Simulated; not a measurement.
# Electron–phonon scattering in YbAl3 (Pm-3m), part 3 of 4

The plan: relax YbAl3 (Pm-3m), check its phonons, and, if the lattice is stable, compute its Eliashberg function and ρ(T).

DFT PBEsol, scalar-relativistic, plane waves, PAW.

So far, resistivity at 300 K (μΩ cm): step 4 (electron–phonon run: q 2×2×2, k 4×4×4, scattering 8×8×8) 9.38. Also log mean phonon energy ħω_log (meV): step 4 24.9. The relaxed cell has a = 4.179 Å (conventional setting).

### 5. Coupling and resistivity: q 2×2×2, k 6×6×6, scattering 8×8×8

The next rung changes the k mesh of the density and its response; the phonon self-energy between the q points, now taken in.

File input.yaml:

```yaml
crystal:
  lattice:
    - [4.1794522304, 0.0, 0.0]
    - [0.0, 4.1794522304, 0.0]
    - [0.0, 0.0, 4.1794522304]
  atoms:
    - { symbol: Yb, position: [0.0, 0.0, 0.0] }
    - { symbol: Al, position: [0.0, 0.5, 0.5] }
    - { symbol: Al, position: [0.5, 0.5, 0.0] }
    - { symbol: Al, position: [0.5, 0.0, 0.5] }
kpoints:
  mp_grid: { grid: [6, 6, 6] }
hamiltonian:
  xc: pbesol
scf:
  occupations: { method: methfessel_paxton, width: 0.2 }
output:
  eigenvalues: true
phonons:
  method: dfpt
  qmesh: [2, 2, 2]
  temperatures: { t_max: 1000, t_step: 50 }
  qpath:
    path:
      - [[0.0, 0.0, 0.0], [0.0, 0.5, 0.0], [0.5, 0.5, 0.0], [0.0, 0.0, 0.0], [0.5, 0.5, 0.5], [0.0, 0.5, 0.0]]
      - [[0.5, 0.5, 0.5], [0.5, 0.5, 0.0]]
    npoints: 10
  electrical_resistivity:
    mesh: [8, 8, 8]
    temperatures: [20.0, 50.0, 77.0, 100.0, 150.0, 200.0, 300.0, 400.0, 600.0, 800.0]
  superconductivity: { mesh: [8, 8, 8] }
```

On the command line:

```console
dft run input.yaml --threads 4 --pin off --max-ram 10240MiB --backend cpu --events-out ev --progress --plain --runs-dir out
```

Numbers of over 12 decimals in the logs are rounded to 6 here.

Log:

```text
[...]
Crystal: 4 atoms, lattice volume = 73.006 Å³
Basis set: ecut = 420 eV, 1365 PW (Γ), exchange–correlation on 60×60×60 points (8 copies of the dense FFT grid, shifted against one another)
Bands: 21, of which v1, the nominal top of the filled ones, is band 17 counted from 1 (16 counted from 0)
Symmetry: 48 space group operations
k-points: 20 of 216
[...]
not converged in the mesh (λ, the transition temperature): between neighbouring meshes, the two finest first, λ moves by 4500.23 % and the anisotropic transition temperature over the full bandwidth at μ* = 0.13 by (not known); converged means that the two finest part by at most 2.00 % and 5.00 %
  vibrations of 8 cells: unjudged by the run; compare a larger repeat
[...]
[key lines of the parts left out:]
SCF converged after 12 iterations
Free energy (F): -15251.635987 eV
Fermi energy:    10.184719 eV
```

The job ended after 2.5 min (4 threads of Arm Neoverse V2, shared host; peak memory 3 GiB).

This step gave:

```
zero point energy                                 : 0.1481 eV/cell
highest frequency, solved or plainly interpolated : 288.4 cm⁻¹
Debye temperature (second moment)                 : 390 K
resistivity at 300 K                              : 9.879 μΩ cm
coupling constant λ                               : 0.1292
density of states at the Fermi level              : 0.9243 states/eV a spin and cell
log mean phonon energy ħω_log                     : 20.36 meV
transport coupling constant λ_tr                  : 0.1636, 0.1636, 0.1636 (xx, yy, zz)
Drude plasma energy                               : 4.43, 4.43, 4.43 eV (xx, yy, zz)
second-moment phonon energy ħω₂                   : 24.16 meV
```

Some states were left unconverged by the eigensolver. By its own test the run is not converged in the mesh. λ = 0.129 and 9.88 μΩ cm at 300 K, against 0.895 and 9.38 in the run with q 2×2×2, k 4×4×4, scattering 8×8×8 (-85.6 % and +5.3 %). The run's own test puts 55 % between its two finest meshes on the component of the resistivity at 300 K that moves most, more than that change; on the next coarser mesh the mean ρ changes by +6.5 % between the two runs, against +5.3 % on the finest. By the run's own test λ moves by 4500 % between its two finest scattering meshes.

### 6. Electron–phonon run: cutoff 700 eV

Edit input.yaml of step 5 so:

```diff
@@ -11,3 +11,3 @@
 kpoints:
-  mp_grid: { grid: [6, 6, 6] }
+  mp_grid: { grid: [4, 4, 4] }
 hamiltonian:
@@ -18,2 +18,4 @@
   eigenvalues: true
+basis:
+  ecutwfc: 700.0
 phonons:
@@ -30,2 +32,2 @@
     temperatures: [20.0, 50.0, 77.0, 100.0, 150.0, 200.0, 300.0, 400.0, 600.0, 800.0]
-  superconductivity: { mesh: [8, 8, 8] }
+  electron_occupations: "off"
```

Log:

```text
[...]
Crystal: 4 atoms, lattice volume = 73.006 Å³
Basis set: ecut = 700 eV, 3071 PW (Γ), exchange–correlation on 80×80×80 points (8 copies of the dense FFT grid, shifted against one another)
Bands: 21, of which v1, the nominal top of the filled ones, is band 17 counted from 1 (16 counted from 0)
Symmetry: 48 space group operations
k-points: 10 of 64
[...]
SCF iter   1: F=—  HF=-15252.633083 eV  |F-HF|=—  |Δ(HF+E_count)|=         —  Δρ=1.72e-1  dr2=1.87e1  ethr=3.10e-3  ⟨swp⟩=5.6  Hψ=1054  notcnv=0
[...]
SCF iter  13: F=-15251.640664 eV  HF=-15251.640664 eV  |F-HF|=1.82e-12  |Δ(HF+E_count)|=  7.28e-12  S|Δr|=    0.00e0  Δρ=4.40e-8  dr2=8.28e-13  ethr=1.00e-12  ⟨swp⟩=7.2  Hψ=1143  notcnv=0
SCF 1 converged in 13 iterations: F = -15251.640664 eV  dr2 = 8.28e-13
[...]
SCF iter   1: F=—  HF=-15252.633083 eV  |F-HF|=—  |Δ(HF+E_count)|=         —  Δρ=1.72e-1  dr2=1.87e1  ethr=3.10e-3  ⟨swp⟩=5.6  Hψ=1054  notcnv=0
[...]
SCF iter  13: F=-15251.640664 eV  HF=-15251.640664 eV  |F-HF|=1.82e-12  |Δ(HF+E_count)|=  7.28e-12  S|Δr|=    0.00e0  Δρ=4.45e-8  dr2=8.39e-13  ethr=1.00e-12  ⟨swp⟩=3.9  Hψ=646  notcnv=0
SCF 2 converged in 13 iterations: F = -15251.640664 eV  dr2 = 8.39e-13
[...]
SCF converged after 13 iterations
[...]
Free energy (F): -15251.640664 eV
[...]
Internal energy: -15251.736946 eV  (E = F + TS)
E sigma→0 (E₀):  -15251.664734 eV
Entropy (-TS):   0.096281 eV (24.070 meV/atom)
Fermi energy:    10.176553 eV
[...]
--- Band table (eV; the first three rows and the last of 10) ---
  k-point 0: bands = [... 13 lower, 9.9744, 10.1797, 10.1797, 10.1797, 11.9059, 13.0318, 13.0318, 13.0318]
  k-point 1: bands = [... 13 lower, 9.9631, 10.0743, 10.0743, 10.6179, 12.3460, 12.3460, 12.9807, 13.3396]
  k-point 2: bands = [... 13 lower, 9.9525, 9.9767, 9.9767, 11.3984, 12.1053, 12.1053, 12.3347, 13.7399]
  k-point 9: bands = [... 13 lower, 9.9580, 9.9795, 9.9795, 9.9795, 10.0422, 11.5720, 15.6534, 15.6534]
[...]
ASR residual: 3.714e-5 → 0.000e0 eV/Å²; symmetrization residual: 1.197e-7 eV/Å²
  ASR residual per site (eV/Å²): 3.71e-5 5.05e-6 5.05e-6 5.05e-6
[...]
--- Phonons (arbitrary-q DFPT): 4 irreducible q on the 2×2×2 mesh ---
[...]
interpolated dispersion: 62 rows × 12 modes
[...]
--- Electrical resistivity: potentials and phonons of a 2×2×2 supercell ---
[...]
at the Fermi level of each mesh (of a tensor a third of its trace):
[...]
8×8×8                     0.9480              4.3865    0.1196    0.1536          20.901
          4×4×4                    28.3123              3.2620    5.5667    7.3736          29.384
  resistivity on the deck's mesh, µΩ·cm:
[...]
20.00     5.7553e-3              no     5.7553e-3     5.7553e-3     5.7553e-3       3.4782e-2         7.4043e-3
     50.00     2.9812e-1              no     2.9812e-1     2.9812e-1     2.9812e-1       6.0601e-1         2.9334e-1
     77.00      1.0353e0              no      1.0353e0      1.0353e0      1.0353e0        1.5353e0         9.7203e-1
    100.00      1.8735e0              no      1.8735e0      1.8735e0      1.8735e0        2.4734e0          1.7587e0
    150.00      3.8802e0              no      3.8802e0      3.8802e0      3.8802e0        4.5838e0          3.6887e0
    200.00      5.7980e0              no      5.7980e0      5.7980e0      5.7980e0        6.6070e0          5.5500e0
    300.00      9.3842e0              no      9.3842e0      9.3842e0      9.3842e0        1.0422e1          9.0286e0
    400.00      1.2794e1              no      1.2794e1      1.2794e1      1.2794e1        1.4123e1          1.2333e1
    600.00      1.9478e1              no      1.9478e1      1.9478e1      1.9478e1        2.1453e1          1.8832e1
    800.00      2.5978e1              no      2.5978e1      2.5978e1      2.5978e1        2.8556e1          2.5210e1
[...]
vibrations of 8 cells: unjudged by the run; compare a larger repeat
[...]
```

Elapsed: 94 s, on 4 threads; peak memory 1.9 GiB.

This step gave:

```
zero point energy                                 : 0.1490 eV/cell
highest frequency, solved or plainly interpolated : 291.2 cm⁻¹
Debye temperature (second moment)                 : 393 K
resistivity at 300 K                              : 9.384 μΩ cm
coupling constant λ                               : 0.1196
density of states at the Fermi level              : 0.948 states/eV a spin and cell
log mean phonon energy ħω_log                     : 20.9 meV
transport coupling constant λ_tr                  : 0.1536, 0.1536, 0.1536 (xx, yy, zz)
Drude plasma energy                               : 4.387, 4.387, 4.387 eV (xx, yy, zz)
resistivity times mean free path                  : 15.09, 15.09, 15.09 × 10⁻¹⁶ Ω m² (xx, yy, zz)
second-moment phonon energy ħω₂                   : 24.75 meV, from the broadened α²F curve
```

Resistivity, by row:

```
T (K)  ρ_xx (μΩ cm)      ρ_yy      ρ_zz  ρ by Ziman's lowest order, mean  ρ by relaxation times, mean  within 2 % of the coarser mesh
   20      0.005755  0.005755  0.005755                          0.03478                     0.007404                              no
   50        0.2981    0.2981    0.2981                            0.606                       0.2933                              no
   77         1.035     1.035     1.035                            1.535                        0.972                              no
  100         1.873     1.873     1.873                            2.473                        1.759                              no
  150          3.88      3.88      3.88                            4.584                        3.689                              no
  200         5.798     5.798     5.798                            6.607                         5.55                              no
  300         9.384     9.384     9.384                            10.42                        9.029                              no
  400         12.79     12.79     12.79                            14.12                        12.33                              no
  600         19.48     19.48     19.48                            21.45                        18.83                              no
  800         25.98     25.98     25.98                            28.56                        25.21                              no
```

Some states were left unconverged by the eigensolver. By its own test the run is not converged in the mesh. λ = 0.120 and 9.38 μΩ cm at 300 K, against 0.895 and 9.38 in the run with q 2×2×2, k 4×4×4, scattering 8×8×8 (-86.6 % and +0.0 %). By the run's own test λ moves by 4554 % between its two finest scattering meshes.

### 7. Resistivity: q 2×2×2, k 6×6×6, scattering 12×12×12

The next rung changes the scattering mesh, which samples the Fermi surface.

Edit input.yaml of step 6 so:

```diff
@@ -11,3 +11,3 @@
 kpoints:
-  mp_grid: { grid: [4, 4, 4] }
+  mp_grid: { grid: [6, 6, 6] }
 hamiltonian:
@@ -18,4 +18,2 @@
   eigenvalues: true
-basis:
-  ecutwfc: 700.0
 phonons:
@@ -30,4 +28,4 @@
   electrical_resistivity:
-    mesh: [8, 8, 8]
+    mesh: [12, 12, 12]
     temperatures: [20.0, 50.0, 77.0, 100.0, 150.0, 200.0, 300.0, 400.0, 600.0, 800.0]
-  electron_occupations: "off"
+  superconductivity: { mesh: [12, 12, 12] }
```

Log:

```text
[...]
Crystal: 4 atoms, lattice volume = 73.006 Å³
Basis set: ecut = 420 eV, 1365 PW (Γ), exchange–correlation on 60×60×60 points (8 copies of the dense FFT grid, shifted against one another)
Bands: 21, of which v1, the nominal top of the filled ones, is band 17 counted from 1 (16 counted from 0)
Symmetry: 48 space group operations
k-points: 20 of 216
[...]
0.14          -             -    none_found    none_found    none_found    none_found     none_found
      0.16          -             -    none_found    none_found    none_found    none_found     none_found
      0.20          -             -    none_found    none_found    none_found    none_found     none_found
  none_found: no transition down to 0.1 K
[...]
vibrations of 8 cells: unjudged by the run; compare a larger repeat
[...]
[key lines of the parts left out:]
SCF converged after 12 iterations
Free energy (F): -15251.635987 eV
Fermi energy:    10.184719 eV
```

Wall time 3.2 min (4 threads); peak memory 3.3 GiB; 12 min of CPU time.

This step gave:

- zero point energy: 0.1481 eV/cell
- highest frequency, solved or plainly interpolated: 288.4 cm⁻¹
- Debye temperature (second moment): 390 K
- resistivity at 300 K: 10.13 μΩ cm
- coupling constant λ: 0.1381
- density of states at the Fermi level: 0.93 states/eV a spin and cell
- log mean phonon energy ħω_log: 20.23 meV
- transport coupling constant λ_tr: 0.1633, 0.1633, 0.1633 (xx, yy, zz)
- Drude plasma energy: 4.245, 4.245, 4.245 eV (xx, yy, zz)
- resistivity times mean free path: 15.34, 15.34, 15.34 × 10⁻¹⁶ Ω m² (xx, yy, zz)
- second-moment phonon energy ħω₂: 24.16 meV

Solved on the 2×2×2 mesh alone; all other wavevectors are interpolated. Phonon branches along the path, in cm⁻¹:

```
    point  branch 1  branch 2  branch 3  branch 4  branch 9  branch 10  branch 11  branch 12
        Γ         0         0         0       181       240        269        269        269
  halfway        70        70        92       179       251        260        267        267
        X       107       107       127       171       255        260        260        262
  halfway       107       116       119       159       254        256        260        276
        M       109       109       131       144       247        265        265        280
  halfway        81        94       115       168       255        263        263        268
        Γ         0         0         0       181       240        269        269        269
  halfway        90        90       127       163       244        267        273        273
        R        84        84        84       122       256        288        288        288
  halfway        99       106       117       152       243        269        272        282
        X       107       107       127       171       255        260        260        262
jump to R        84        84        84       122       256        288        288        288
  halfway        97        97       109       133       246        279        279        284
        M       109       109       131       144       247        265        265        280
```

Some states were left unconverged by the eigensolver. By its own test the run is not converged in the mesh. λ = 0.138 and 10.1 μΩ cm at 300 K, against 0.129 and 9.88 in the run with q 2×2×2, k 6×6×6, scattering 8×8×8 (+6.9 % and +2.5 %). The run's own test puts 9 % between its two finest meshes on the component of the resistivity at 300 K that moves most, more than that change. By the run's own test λ moves by 1308 % between its two finest scattering meshes.

### 8. The ladder

Times are for 4 threads of Arm Neoverse V2, shared host. Results by setting:

```
no.                                    run  resistivity at 300 K (μΩ cm)  coupling constant λ  log mean phonon energy ħω_log (meV)     time  memory (GiB)
  1     q 2×2×2, k 4×4×4, scattering 8×8×8                         9.382               0.8947                                24.88     66 s           1.2
  2     q 2×2×2, k 6×6×6, scattering 8×8×8                         9.879               0.1292                                20.36  2.5 min           3.0
  3  q 2×2×2, k 6×6×6, scattering 12×12×12                         10.13               0.1381                                20.23  3.2 min           3.3
```

(Continued in part 4 of 4.)

[Logs are printed without paths, hosts, clocks, repeated set-up lines and the standing remarks that a program may print on its own settings, such as how far it seeks lower states.]

[Hosts, paths, dates, database ids (printed as entryN), source tags and the programs' standing remarks are cut or masked in the printed files.]
